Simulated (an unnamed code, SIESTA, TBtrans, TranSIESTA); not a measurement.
# Green-function transport: 3 layers of graphene between Cu(111) leads, 2.25 Å off each face, part 3 of 5

Aim: how much does the transmission of 3 layers of graphene between Cu(111) leads, 2.25 Å off each face hang on the level of theory, and what does each level cost? The current runs along the third cell vector; the first and last atoms are layers of the leads.

SIESTA 5.4.2, TranSIESTA 5.4.2, TBtrans 5.4.2 and the unnamed code; PBE, numerical atomic orbitals (DZP), PseudoDojo norm-conserving files converted to PSML; other levels are named step by step (the session's first sound run).

So far, transmission at the Fermi level: step 4 (transmission at zero bias, case PBE, DZP) 9.2e-4; step 5 (unnamed code, PBE, case plane waves) 8.7e-4. Also open channels of the lead: step 4 0.802.

In doubt: a PseudoDojo file used here is known to give poor structures and forces, which bears on pressures, cells, forces and phonons.

## (6) The junction at zero bias, case basis SZ

This step: PBE, numerical atomic orbitals (SZ), PseudoDojo norm-conserving files converted to PSML; open system by non-equilibrium Green functions (TranSIESTA 5.4.2).

Changed here: basis SZ. A smaller basis is cheaper as a rule and a larger one more complete; the conductance shows what that is worth. The electrode was run again at this level first.

The input, DEV.fdf:

```
SystemLabel DEV
NumberOfAtoms 19
NumberOfSpecies 2
%block ChemicalSpeciesLabel
  1 29 Cu
  2 6 C
%endblock ChemicalSpeciesLabel
LatticeConstant 1.0 Ang
%block LatticeVectors
  2.573869 0.000000 0.000000
  1.286934 2.229036 0.000000
  0.000000 0.000000 36.378660
%endblock LatticeVectors
AtomicCoordinatesFormat Ang
%block AtomicCoordinatesAndAtomicSpecies
  0.000000 0.000000 1.050777 1
  1.286934 0.743012 3.152332 1
  2.573869 1.486024 5.253887 1
  0.000000 0.000000 7.355442 1
  1.286934 0.743012 9.456997 1
  2.573869 1.486024 11.558552 1
  2.573869 1.486024 13.808552 2
  0.000000 0.000000 13.808552 2
  1.286934 0.743012 17.138552 2
  2.573869 1.486024 17.138552 2
  2.573869 1.486024 20.468552 2
  0.000000 0.000000 20.468552 2
  2.573869 1.486024 22.718552 1
  0.000000 0.000000 24.820107 1
  1.286934 0.743012 26.921662 1
  2.573869 1.486024 29.023217 1
  0.000000 0.000000 31.124772 1
  1.286934 0.743012 33.226327 1
  2.573869 1.486024 35.327882 1
%endblock AtomicCoordinatesAndAtomicSpecies
XC.Functional GGA
XC.Authors PBE
PAO.BasisSize SZ
PAO.EnergyShift 0.01 Ry
PAO.SplitNorm 0.15
Mesh.Cutoff 300 Ry
ElectronicTemperature 300 K
Spin non-polarized
MaxSCFIterations 200
SCF.MustConverge true
SCF.DM.Tolerance 0.002
SCF.H.Tolerance 0.03 eV
TS.SCF.DM.Tolerance 0.0001
TS.SCF.H.Tolerance 2.205e-04 Ry
SCF.Mixer.Method Pulay
SCF.Mixer.Weight 0.05
SCF.Mixer.History 10
WriteMullikenPop 1
%block kgrid.MonkhorstPack
  10 0 0 0.0
  0 10 0 0.0
  0 0 2 0.0
%endblock kgrid.MonkhorstPack
%block TS.Elecs
  Left
  Right
%endblock TS.Elecs
%block TS.Elec.Left
  HS ELEC.TSHS
  DM-init bulk
  chemical-potential Left
  semi-inf-direction -A3
  electrode-position 1
  bulk true
  Eta 0.0001 eV
  Out-of-core true
  tbt.Out-of-core false
%endblock TS.Elec.Left
%block TS.Elec.Right
  HS ELEC.TSHS
  DM-init bulk
  chemical-potential Right
  semi-inf-direction +A3
  electrode-position end -1
  bulk true
  Eta 0.0001 eV
  Out-of-core true
  tbt.Out-of-core false
%endblock TS.Elec.Right
%block TS.ChemPots
  Left
  Right
%endblock TS.ChemPots
%block TS.ChemPot.Left
  mu V/2
  contour.eq
    begin
      C-Left
      T-Left
    end
%endblock TS.ChemPot.Left
%block TS.Contour.C-Left
  part circle
  from -130.0 eV + V/2 to -10 kT + V/2
  points 40
  method g-legendre
%endblock TS.Contour.C-Left
%block TS.Contour.T-Left
  part tail
  from prev to inf
  points 10
  method g-fermi
%endblock TS.Contour.T-Left
%block TS.ChemPot.Right
  mu -V/2
  contour.eq
    begin
      C-Right
      T-Right
    end
%endblock TS.ChemPot.Right
%block TS.Contour.C-Right
  part circle
  from -130.0 eV - V/2 to -10 kT - V/2
  points 40
  method g-legendre
%endblock TS.Contour.C-Right
%block TS.Contour.T-Right
  part tail
  from prev to inf
  points 10
  method g-fermi
%endblock TS.Contour.T-Right
TS.Elecs.Neglect.Principal true
TS.Contours.Eq.Pole 2.5 eV
%block TS.Contours.nEq
  neq
%endblock TS.Contours.nEq
%block TS.Contour.nEq.neq
  part line
  from -|V|/2 - 5 kT to |V|/2 + 5 kT
  delta 0.02 eV
  method mid-rule
%endblock TS.Contour.nEq.neq
Diag.ParallelOverK true
SaveElectrostaticPotential true
DM.UseSaveDM true
SolutionMethod transiesta
TS.Voltage 0 eV
TS.SCF.dQ.Converge false
TS.Contours.nEq.Eta 0.005 eV
```

Command:

```
> OMP_NUM_THREADS=1 mpirun -n 4 siesta DEV.fdf > sz.scf0.out
```

Log:

```text
[...]
initatomlists: Number of atoms, orbitals, and projectors:     19   154   282
siesta: k-grid: Number of k-points = 116
ts: Voltage                                         =    0.0000 Volts
Attempting to read DM, EDM from TSDE file... Failed...
Attempting to read DM from file... Failed...
InitMesh: MESH = 24 x 24 x 384 = 221184
[...]
iscf     Eharris(eV)        E_KS(eV)     FreeEng(eV)     dDmax    Ef(eV) dHmax(eV)
[...]
ts-scf:   12   -76993.314771   -76993.311267   -76993.311267  0.000265  4.466309  0.044627
[...]
ts-scf:   14   -76993.313471   -76993.312266   -76993.312266  0.000080  4.466309  0.003517
ts-q:   156.983    56.989     0.020    56.989     0.010  0.835E-03
ts-scf:   15   -76993.312019   -76993.312183   -76993.312183  0.000010  4.466309  0.000127
[...]
SCF Convergence by DM+H criterion
max |DM_out - DM_in|         :     0.0000104468
max |H_out - H_in|      (eV) :     0.0001274568
     Q(TS) - Q(dev)          :     0.0008349272
SCF cycle converged after 15 iterations
Total charge                  [Q]  :    271.00083
Excess charge                [dQ]  :  8.34927E-04
siesta:         Total =  -67963.441827
siesta:         Fermi =       4.466309
Job completed
```

The open region is not held to a fixed charge; it ends 8.4e-4 electron over neutrality, which is small.

## (7) T(E) at 0 V, case basis SZ

This step: PBE, numerical atomic orbitals (SZ), PseudoDojo norm-conserving files converted to PSML; open system by non-equilibrium Green functions (TBtrans 5.4.2).

The input, TBT.fdf:

```
TS.Voltage 0 eV
%block TBT.k
  20 0 0 0.0
  0 20 0 0.0
  0 0 1 0.0
%endblock TBT.k
%block TBT.Contour.line
  from -1.02 eV to 1.02 eV
  delta 0.04 eV
  method mid-rule
%endblock TBT.Contour.line
TBT.T.Bulk true
TBT.DOS.Gf true
TBT.T.Eig 0
TBT.Elecs.Eta 0.0001 eV
%include DEV.fdf
```

Command:

```
> OMP_NUM_THREADS=1 mpirun -n 4 tbtrans TBT.fdf > sz.tbt0.out
```

Log:

```text
[set-up: chosen lines alone; mixer, timer, moment and ruler lines and repeats of a warning are left out throughout]
                           *  WELCOME TO TBtrans  *
reinit: Reading from file TBT.fdf
reinit: System Label: DEV
tbt: Number of transport k-points = 202
tbt: Electronic temperature (reference)             =  300.0000 K
tbt: No applied bias
tbt:           >> Electrodes <<
tbt: >> Left
tbt:   Chemical shift                               =    0.000000 eV
tbt:   Electronic temperature                       =  300.000000 K
[...]
tbt:   Electronic temperature                       =  300.000000 K
tbt:   Electrode self-energy imaginary Eta          =  0.1000E-03 eV
ts:              >> TBtrans contour <<
 Left principal cell is perfect!
 Right principal cell is perfect!
Region (13): [A]-device
  [ 4 -- 16 ]
  [ 1 -- 3 ]
  [ 4 -- 6 ]
  [ 17 -- 19 ]
  [ 14 -- 16 ]
Region (6): [TRI] device region
tbt: Estimated file size of DEV.TBT.nc: 6.180 MB
[...]
Currents (ensure entire Fermi function window):
Left -> Right, V [V] / I [A]:  0.00000     V /  0.00000     A
Left -> Right, V [V] / P [W]:  0.00000     V /  0.00000     W
```

One spin. The transmission by energy, zero at the Fermi level:

energy (eV), log10 transmission and a bar from the least value:
```
   -1.000       -4.1 ##
   -0.920       -4.1 ##
   -0.880       -4.1 ##
   -0.800       -4.1 ##
   -0.720       -4.1 #
   -0.640       -4.2 #
   -0.600       -4.2 #
   -0.520       -4.2 #
   -0.440       -4.2 #
   -0.360       -4.2 #
   -0.320       -4.2 
   -0.240       -4.2 
   -0.160       -4.2 
   -0.120       -4.2 
   -0.040       -2.0 ##############################
    0.000       -3.8 ######
    0.040       -4.2 #
    0.120       -4.3 
    0.160       -4.2 
    0.240       -4.1 ##
    0.320       -3.6 #########
    0.360       -3.4 ############
    0.440       -3.5 ##########
    0.520       -3.6 ########
    0.600       -3.4 ############
    0.640       -3.8 #####
    0.720       -2.8 ###################
    0.760       -2.4 ########################
    0.800       -3.7 #######
    0.880       -3.5 ##########
    0.920       -3.7 #######
    1.000       -4.2
```

The conductance is 0.00112 G0, 27 % over that of the case PBE, DZP. That is a thermal mean; T at the Fermi level itself gives 1.7e-4 G0, and T(E) is not smooth near it. One point of the energy grid, at -0.04 eV, carries about 97 % of the thermally weighted sum, so the grid doesn't resolve T(E) there and the value is uncertain. Per area that is a resistance of 0.660 Ω µm².

## (8) Self-consistent junction, 0 V, case basis TZP

This step: PBE, numerical atomic orbitals (TZP), PseudoDojo norm-conserving files converted to PSML; open system by non-equilibrium Green functions (TranSIESTA 5.4.2).

Changed here: basis TZP. A smaller basis is cheaper as a rule and a larger one more complete; the conductance shows what that is worth. The electrode was run again at this level first.

Changes to DEV.fdf since step 6:

```diff
@@ -37,3 +37,3 @@
 XC.Authors PBE
-PAO.BasisSize SZ
+PAO.BasisSize TZP
 PAO.EnergyShift 0.01 Ry
```

Command:

```
> OMP_NUM_THREADS=1 mpirun -n 4 siesta DEV.fdf > tzp.scf0.out
```

Log:

```text
[...]
initatomlists: Number of atoms, orbitals, and projectors:     19   427   282
siesta: k-grid: Number of k-points = 116
ts: Voltage                                         =    0.0000 Volts
Attempting to read DM, EDM from TSDE file... Failed...
Attempting to read DM from file... Failed...
InitMesh: MESH = 24 x 24 x 384 = 221184
[...]
iscf     Eharris(eV)        E_KS(eV)     FreeEng(eV)     dDmax    Ef(eV) dHmax(eV)
[...]
ts-scf:   42   -76779.125559   -76779.125993   -76779.125993  0.000157 -2.605523  0.006673
[...]
ts-scf:   44   -76779.113302   -76779.119110   -76779.119110  0.000374 -2.605523  0.002301
ts-q:   156.785    56.785     0.215    56.785     0.215 -0.786E-04
ts-scf:   45   -76779.119796   -76779.119436   -76779.119436  0.000081 -2.605523  0.000792
[...]
SCF Convergence by DM+H criterion
max |DM_out - DM_in|         :     0.0000812918
max |H_out - H_in|      (eV) :     0.0007916414
     Q(TS) - Q(dev)          :    -0.0000785604
SCF cycle converged after 45 iterations
Total charge                  [Q]  :    270.99992
Excess charge                [dQ]  : -7.85604E-05
siesta:         Total =  -68040.293513
siesta:         Fermi =      -2.605523
Job completed
```

The open region is not held to a fixed charge; it ends 7.9e-5 electron under neutrality, which is small.

## (9) Transmission at zero bias, case basis TZP

This step: PBE, numerical atomic orbitals (TZP), PseudoDojo norm-conserving files converted to PSML; open system by non-equilibrium Green functions (TBtrans 5.4.2).

TBT.fdf is that of step 7.

Command:

```
> OMP_NUM_THREADS=1 mpirun -n 4 tbtrans TBT.fdf > tzp.tbt0.out
```

Log:

```text
[set-up: chosen lines alone; mixer, timer, moment and ruler lines and repeats of a warning are left out throughout]
                           *  WELCOME TO TBtrans  *
reinit: Reading from file TBT.fdf
reinit: System Label: DEV
tbt: Number of transport k-points = 202
tbt: Electronic temperature (reference)             =  300.0000 K
tbt: No applied bias
tbt:           >> Electrodes <<
tbt: >> Left
tbt:   Chemical shift                               =    0.000000 eV
tbt:   Electronic temperature                       =  300.000000 K
[...]
tbt:   Electronic temperature                       =  300.000000 K
tbt:   Electrode self-energy imaginary Eta          =  0.1000E-03 eV
ts:              >> TBtrans contour <<
 Left principal cell is perfect!
 Right principal cell is perfect!
Region (13): [A]-device
  [ 4 -- 16 ]
  [ 1 -- 3 ]
  [ 4 -- 6 ]
  [ 17 -- 19 ]
  [ 14 -- 16 ]
Region (5): [TRI] device region
tbt: Estimated file size of DEV.TBT.nc: 16.910 MB
[...]
Currents (ensure entire Fermi function window):
Left -> Right, V [V] / I [A]:  0.00000     V /  0.00000     A
Left -> Right, V [V] / P [W]:  0.00000     V /  0.00000     W
```

One spin. The transmission by energy, zero at the Fermi level:

| energy (eV) | transmission |
| --- | --- |
| -1.000 | 4.6e-4 |
| -0.920 | 4.8e-4 |
| -0.880 | 4.9e-4 |
| -0.800 | 5.1e-4 |
| -0.720 | 6.4e-4 |
| -0.640 | 7.1e-4 |
| -0.600 | 7.4e-4 |
| -0.520 | 8.4e-4 |
| -0.440 | 0.00102 |
| -0.360 | 0.00121 |
| -0.320 | 0.00129 |
| -0.280 | 0.00132 |
| -0.240 | 0.00129 |
| -0.160 | 0.00108 |
| -0.120 | 9.4e-4 |
| -0.040 | 8.0e-4 |
| 0.000 | 7.9e-4 |
| 0.040 | 6.7e-4 |
| 0.120 | 5.0e-4 |
| 0.160 | 4.5e-4 |
| 0.240 | 3.8e-4 |
| 0.320 | 3.6e-4 |
| 0.360 | 3.7e-4 |
| 0.440 | 4.0e-4 |
| 0.520 | 4.9e-4 |
| 0.600 | 0.00108 |
| 0.640 | 0.00122 |
| 0.720 | 0.00154 |
| 0.800 | 0.00208 |
| 0.880 | 0.00304 |
| 0.920 | 0.00382 |
| 1.000 | 0.00685 |

The conductance is 7.4e-4 G0, 16 % under that of the case PBE, DZP. The thermopower is positive, since T(E) falls through the Fermi level. Per area that is a resistance of 0.995 Ω µm².

## (10) The junction at zero bias, case periodic cell

This step: PBE, numerical atomic orbitals (DZP), PseudoDojo norm-conserving files converted to PSML; periodic run of the junction (SIESTA 5.4.2).

Changed here: periodic cell. A periodic run needs no contour and no self-energies in its cycle; at zero bias it agrees with the open one where the leads screen well.

Changes to DEV.fdf since step 8:

```diff
@@ -37,3 +37,3 @@
 XC.Authors PBE
-PAO.BasisSize TZP
+PAO.BasisSize DZP
 PAO.EnergyShift 0.01 Ry
@@ -45,6 +45,4 @@
 SCF.MustConverge true
-SCF.DM.Tolerance 0.002
-SCF.H.Tolerance 0.03 eV
-TS.SCF.DM.Tolerance 0.0001
-TS.SCF.H.Tolerance 2.205e-04 Ry
+SCF.DM.Tolerance 0.0001
+SCF.H.Tolerance 0.001 eV
 SCF.Mixer.Method Pulay
@@ -142,5 +140,3 @@
 DM.UseSaveDM true
-SolutionMethod transiesta
-TS.Voltage 0 eV
-TS.SCF.dQ.Converge false
-TS.Contours.nEq.Eta 0.005 eV
+SolutionMethod diagon
+TS.HS.Save true
```

Command:

```
> OMP_NUM_THREADS=1 mpirun -n 4 siesta DEV.fdf > periodic.scf0.out
```

Log:

```text
[...]
initatomlists: Number of atoms, orbitals, and projectors:     19   325   282
siesta: k-grid: Number of k-points = 116
Attempting to read DM from file... Failed...
InitMesh: MESH = 24 x 24 x 384 = 221184
[...]
iscf     Eharris(eV)        E_KS(eV)     FreeEng(eV)     dDmax    Ef(eV) dHmax(eV)
[...]
scf:   28   -68038.578933   -68038.578932   -68038.593269  0.000104 -1.733969  0.003286
   scf:   29   -68038.578934   -68038.578934   -68038.593270  0.000050 -1.734162  0.001937
   scf:   30   -68038.578934   -68038.578934   -68038.593270  0.000044 -1.734195  0.001522
   scf:   31   -68038.578934   -68038.578934   -68038.593271  0.000049 -1.734171  0.000844
[...]
SCF Convergence by DM+H criterion
max |DM_out - DM_in|         :     0.0000486863
max |H_out - H_in|      (eV) :     0.0008439103
SCF cycle converged after 31 iterations
siesta:         Total =  -68038.578934
siesta:         Fermi =      -1.734171
Job completed
```

Counted from each run's Fermi level, the end layer's on-site energies lie 0.015 eV from those of the bulk electrode, a small step on average.

## (11) T(E) at 0 V, case periodic cell

This step: PBE, numerical atomic orbitals (DZP), PseudoDojo norm-conserving files converted to PSML; Hamiltonian of the periodic cell between leads' self-energies (TBtrans 5.4.2).

Changes to TBT.fdf since step 9:

```diff
@@ -1,2 +1,3 @@
 TS.Voltage 0 eV
+TBT.HS DEV.TSHS
 %block TBT.k
```

Command:

```
> OMP_NUM_THREADS=1 mpirun -n 4 tbtrans TBT.fdf > periodic.tbt0.out
```

Log:

```text
[set-up: chosen lines alone; mixer, timer, moment and ruler lines and repeats of a warning are left out throughout]
                           *  WELCOME TO TBtrans  *
reinit: Reading from file TBT.fdf
reinit: System Label: DEV
tbt: Number of transport k-points = 202
tbt: Electronic temperature (reference)             =  300.0000 K
tbt: No applied bias
tbt:           >> Electrodes <<
tbt: >> Left
tbt:   Chemical shift                               =    0.000000 eV
tbt:   Electronic temperature                       =  300.000000 K
[...]
tbt:   Electronic temperature                       =  300.000000 K
tbt:   Electrode self-energy imaginary Eta          =  0.1000E-03 eV
ts:              >> TBtrans contour <<
 Left principal cell is perfect!
 Right principal cell is perfect!
Region (13): [A]-device
  [ 4 -- 16 ]
  [ 1 -- 3 ]
  [ 4 -- 6 ]
  [ 17 -- 19 ]
  [ 14 -- 16 ]
Region (5): [TRI] device region
tbt: Estimated file size of DEV.TBT.nc: 12.901 MB
[...]
Currents (ensure entire Fermi function window):
Left -> Right, V [V] / I [A]:  0.00000     V /  0.00000     A
Left -> Right, V [V] / P [W]:  0.00000     V /  0.00000     W
```

One spin. The transmission by energy, zero at the Fermi level:

energy (eV), transmission and a bar:
```
   -1.000    0.00048 #
   -0.920    0.00051 #
   -0.880    0.00052 #
   -0.800    0.00053 #
   -0.720    0.00073 ##
   -0.640    0.00078 ##
   -0.600    0.00081 ##
   -0.520    0.00090 ###
   -0.440    0.00111 ####
   -0.360    0.00128 #####
   -0.320    0.00135 #####
   -0.280    0.00139 #####
   -0.240    0.00136 #####
   -0.160    0.00116 ####
   -0.120    0.00102 ###
   -0.040    0.00097 ###
    0.000    0.00089 ###
    0.040    0.00076 ##
    0.120    0.00056 #
    0.160    0.00049 #
    0.240    0.00041 
    0.320    0.00038 
    0.360    0.00037 
    0.440    0.00039 
    0.520    0.00045 
    0.600    0.00082 ##
    0.640    0.00115 ####
    0.720    0.00143 ######
    0.800    0.00189 ########
    0.880    0.00273 ############
    0.920    0.00340 ################
    1.000    0.00602 ##############################
```

The conductance is 8.5e-4 G0, 3.7 % under that of the case PBE, DZP. Per area that is a resistance of 0.867 Ω µm².

## (12) Self-consistent junction, 0 V, case energy shift 0.02 Ry

This step: PBE, numerical atomic orbitals (DZP), PseudoDojo norm-conserving files converted to PSML; open system by non-equilibrium Green functions (TranSIESTA 5.4.2).

Changed here: energy shift 0.02 Ry. The energy shift sets how far the orbitals reach: a smaller one gives longer tails, which matter for tunnelling. The electrode was run again at this level first.

Changes to DEV.fdf since step 10:

```diff
@@ -38,3 +38,3 @@
 PAO.BasisSize DZP
-PAO.EnergyShift 0.01 Ry
+PAO.EnergyShift 0.02 Ry
 PAO.SplitNorm 0.15
@@ -45,4 +45,6 @@
 SCF.MustConverge true
-SCF.DM.Tolerance 0.0001
-SCF.H.Tolerance 0.001 eV
+SCF.DM.Tolerance 0.002
+SCF.H.Tolerance 0.03 eV
+TS.SCF.DM.Tolerance 0.0001
+TS.SCF.H.Tolerance 2.205e-04 Ry
 SCF.Mixer.Method Pulay
@@ -140,3 +142,5 @@
 DM.UseSaveDM true
-SolutionMethod diagon
-TS.HS.Save true
+SolutionMethod transiesta
+TS.Voltage 0 eV
+TS.SCF.dQ.Converge false
+TS.Contours.nEq.Eta 0.005 eV
```

Command:

```
> OMP_NUM_THREADS=1 mpirun -n 4 siesta DEV.fdf > short.scf0.out
```

Log:

```text
[...]
initatomlists: Number of atoms, orbitals, and projectors:     19   325   282
siesta: k-grid: Number of k-points = 116
ts: Voltage                                         =    0.0000 Volts
Attempting to read DM, EDM from TSDE file... Failed...
Attempting to read DM from file... Failed...
InitMesh: MESH = 24 x 24 x 384 = 221184
[...]
iscf     Eharris(eV)        E_KS(eV)     FreeEng(eV)     dDmax    Ef(eV) dHmax(eV)
[...]
ts-scf:   15   -76774.147009   -76774.148234   -76774.148234  0.000146 -1.944045  0.008516
[...]
ts-scf:   17   -76774.149192   -76774.148358   -76774.148358  0.000194 -1.944045  0.007568
ts-q:   156.923    56.923     0.077    56.923     0.078  0.987E-03
ts-scf:   18   -76774.150439   -76774.149374   -76774.149374  0.000057 -1.944045  0.002626
[...]
SCF Convergence by DM+H criterion
max |DM_out - DM_in|         :     0.0000570691
max |H_out - H_in|      (eV) :     0.0026264441
     Q(TS) - Q(dev)          :     0.0009866781
SCF cycle converged after 18 iterations
Total charge                  [Q]  :    271.00099
Excess charge                [dQ]  :  9.86678E-04
siesta:         Total =  -68026.961883
siesta:         Fermi =      -1.944045
Job completed
```

The open region is not held to a fixed charge; it ends 9.9e-4 electron over neutrality, which is small.

(Continued in part 4 of 5.)

[Logs are printed without paths, hosts, clocks, repeated set-up lines and the standing remarks that a program may print on its own settings, such as how far it seeks lower states.]

[Hosts, paths, dates, database ids (printed as entryN), source tags and the programs' standing remarks are cut or masked in the printed files.]

[The hand estimate by Mott's formula is printed only where it lies within 25 % of the full integral.]
